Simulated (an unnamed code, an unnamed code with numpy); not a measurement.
## SiC (4H polytype, cell built by hand): Seebeck coefficient, 300 K against p-type doping, fitted and tested on a withheld row

System: SiC (4H polytype, cell built by hand), 4 Si and 4 C in the cell, space group P6_3mc. Cell as run: a = 3.078, b = 3.078, c = 10.077 Å, angles 90.0, 90.0, 120.0°, 8 atoms. From the study “Carriers in SiC (4H polytype, cell built by hand)”.

Method: DFT r2SCAN, scalar-relativistic, plane waves, PAW; PAW set soft_1 (unnamed code). Settings shared by all rows: cutoff 500 eV. Semilocal functionals usually give gaps that are too small, and light masses that are too light along with them. The cell was built by hand with ideal stacking and relaxed free-standing, without a substrate.

Boltzmann transport in rigid bands with a constant relaxation time, without phonon drag. Mean of the diagonal.

The table, with one value held back:

```tsv
p-type doping (cm⁻³)	Seebeck coefficient, 300 K (μV/K)
1.000e17	805.9
1.000e18	?
3.000e18	513.1
1.000e19	409.8
3.000e19	316.7
1.000e20	218.1
3.000e20	135.9
1.000e21	66.4
```

Choose a law, fit it, and give the withheld Seebeck coefficient, 300 K (p-type doping = 1.000e18 cm⁻³).

**Law.** For a non-degenerate semiconductor the Seebeck coefficient moves by (k/e) ln 10 = 198 μV/K for each decade of carriers, a straight line in log10 n. Only rows with |S| over 200 μV/K (a picked bound, near the onset of degeneracy) and past any maximum of |S| are used. In symbols, S = c0 + c1 log10 n, with Seebeck coefficient, 300 K in μV/K.

**Fit.** Least squares on 5 rows: the means are 18.7908 for log10 n and 452.72 for the value; the sums about the means are Sxx = 5.28223 and Sxy = -1037.44. So c1 = Sxy/Sxx = -196.402 and c0 = 452.72 − c1 × 18.7908 = 4143.27.

```tsv
p-type doping (cm⁻³)	log10 n	computed	fit	computed − fit
1.000e17	17	805.9	804.44	1.46
3.000e18	18.477	513.1	514.35	-1.25
1.000e19	19	409.8	411.63	-1.83
3.000e19	19.477	316.7	317.95	-1.25
1.000e20	20	218.1	215.23	2.87
```

The slope is -196 μV/K a decade, 99 % of the non-degenerate 198.

**Prediction.** At p-type doping = 1.000e18 cm⁻³, log10 n = 18, so the law predicts 608.03 μV/K. The computed value is 607.6 μV/K, 0.43 below the prediction (0.1 % of it). The row lies between fitted rows, so this is an interpolation. The miss is smaller than the rms residual of the fit, 1.84.

Measured cost of this study's runs, whether or not they are used above (unnamed code, r2SCAN, SiC, 8 atoms, cutoff 500 eV), all on 4 threads of Intel Xeon at 2.50GHz (Skylake/Cascade Lake), shared host:

| run | k-mesh | dense mesh | runs | wall time |
| --- | --- | --- | --- | --- |
| SCF | 6×6×2 | – | 1 | 10 s |
| cell relaxation | 9×9×2 | – | 2 | 22 to 59 s each |
| SCF, dense-mesh levels and bands, from a saved state | 9×9×2 | 18×18×6 | 1 | 32 s |
| SCF and states at listed k-points, from a saved state | 9×9×2 | – | 1 | 21 s |

Each time is that of one step. Some steps read the files of earlier runs, which need not all be listed here.

[Launcher and loader lines and one remark on files are left out of these logs.]

[Logs are printed without paths, hosts, clocks, repeated set-up lines and the standing remarks that a program may print on its own settings, such as how far it seeks lower states.]

[Hosts, paths, dates, database ids (printed as entryN), source tags and the programs' standing remarks are cut or masked in the printed files.]
